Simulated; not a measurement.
## 1T-PtSe2 bilayer, AA: dipole of the cell against applied field, fitted and tested on a withheld row

System: 1T-PtSe2 bilayer, AA, 4 Se and 2 Pt in the cell. Cell as run: a = 3.735, b = 3.735, c = 25.581 Å, angles 90.0, 90.0, 120.0°, 6 atoms. From the study “1T-PtSe2 bilayer (AA) in a perpendicular field”.

Method: plane-wave DFT, PBE-D3(BJ), built-in PAW; response to a field along the normal, atoms held. The program's warnings: xc potential rough in thin density. Semilocal functionals give gaps that are too small, and excitons are not included. Spin-orbit coupling is left out, which matters for the bands of elements this heavy.

Computed values, one withheld:

```tsv
applied field (V/Å)	dipole of the cell (e·Å)
-0.4	?
-0.3	-0.1941
-0.2	-0.1293
-0.1	-0.0647
-0.05	-0.0323
0	0.0000
0.05	0.0323
0.1	0.0647
0.2	0.1293
0.3	0.1941
0.4	0.2588
```

Fit the rows given and predict the dipole of the cell at applied field = -0.4 V/Å.

**Law.** In a weak field the induced dipole is proportional to the field, so the points should lie on a straight line whose intercept is the permanent dipole. In symbols, p = c0 + c1 F, with dipole of the cell in e·Å.

**Fit.** Least squares on 10 rows: the means are 0.04 for F and 0.02588 for the value; the sums about the means are Sxx = 0.429 and Sxy = 0.277518. So c1 = Sxy/Sxx = 0.646895 and c0 = 0.02588 − c1 × 0.04 = 4.1958e-6.

```tsv
applied field (V/Å)	computed	fit	computed − fit
-0.3	-0.1941	-0.19406	-0.00004
-0.2	-0.1293	-0.12937	0.00007
-0.1	-0.0647	-0.06469	-0.00001
-0.05	-0.0323	-0.03234	0.00004
0	0.0000	0.00000	0.00000
0.05	0.0323	0.03235	-0.00005
0.1	0.0647	0.06469	0.00001
0.2	0.1293	0.12938	-0.00008
0.3	0.1941	0.19407	0.00003
0.4	0.2588	0.25876	0.00004
```

The slope, 0.647 e Å²/V, is the response of the cell; times 14.40 eV Å it is a polarisability volume α of 9.32 Å³. Over the cell's area of 12.08 Å², 4πα/A = 9.69 Å, which in a slab model is d (1 − 1/ε).

**Prediction.** At applied field = -0.4 V/Å the law predicts -0.25875 e·Å. The computed value is -0.2588 e·Å, within one unit of its last digit of the prediction. The row lies beyond the fitted rows, so this is an extrapolation. The miss is of the size of the rounding of the printed values.

Measured cost of this study's runs, whether or not they are used above (PBE-D3(BJ), PtSe2, 6 atoms, k-mesh 12×12×1, cutoff 420 eV), all on 4 threads of Intel Xeon at 2.50GHz (Skylake/Cascade Lake), shared host:

| run | runs | wall time |
| --- | --- | --- |
| SCF, bands and DOS | 1 | 40 s |
| SCF and bands | 10 | 39 to 42 s each |

[Logs are printed without paths, hosts, clocks, repeated set-up lines and the standing remarks that a program may print on its own settings, such as how far it seeks lower states.]

[Hosts, paths, dates, database ids (printed as entryN), source tags and the programs' standing remarks are cut or masked in the printed files.]

[Maps of the electrostatic potential energy from the program leave out the sawtooth potential of an applied field or a dipole correction, so their vacuum need not be flat; planar profiles and work functions include it.]
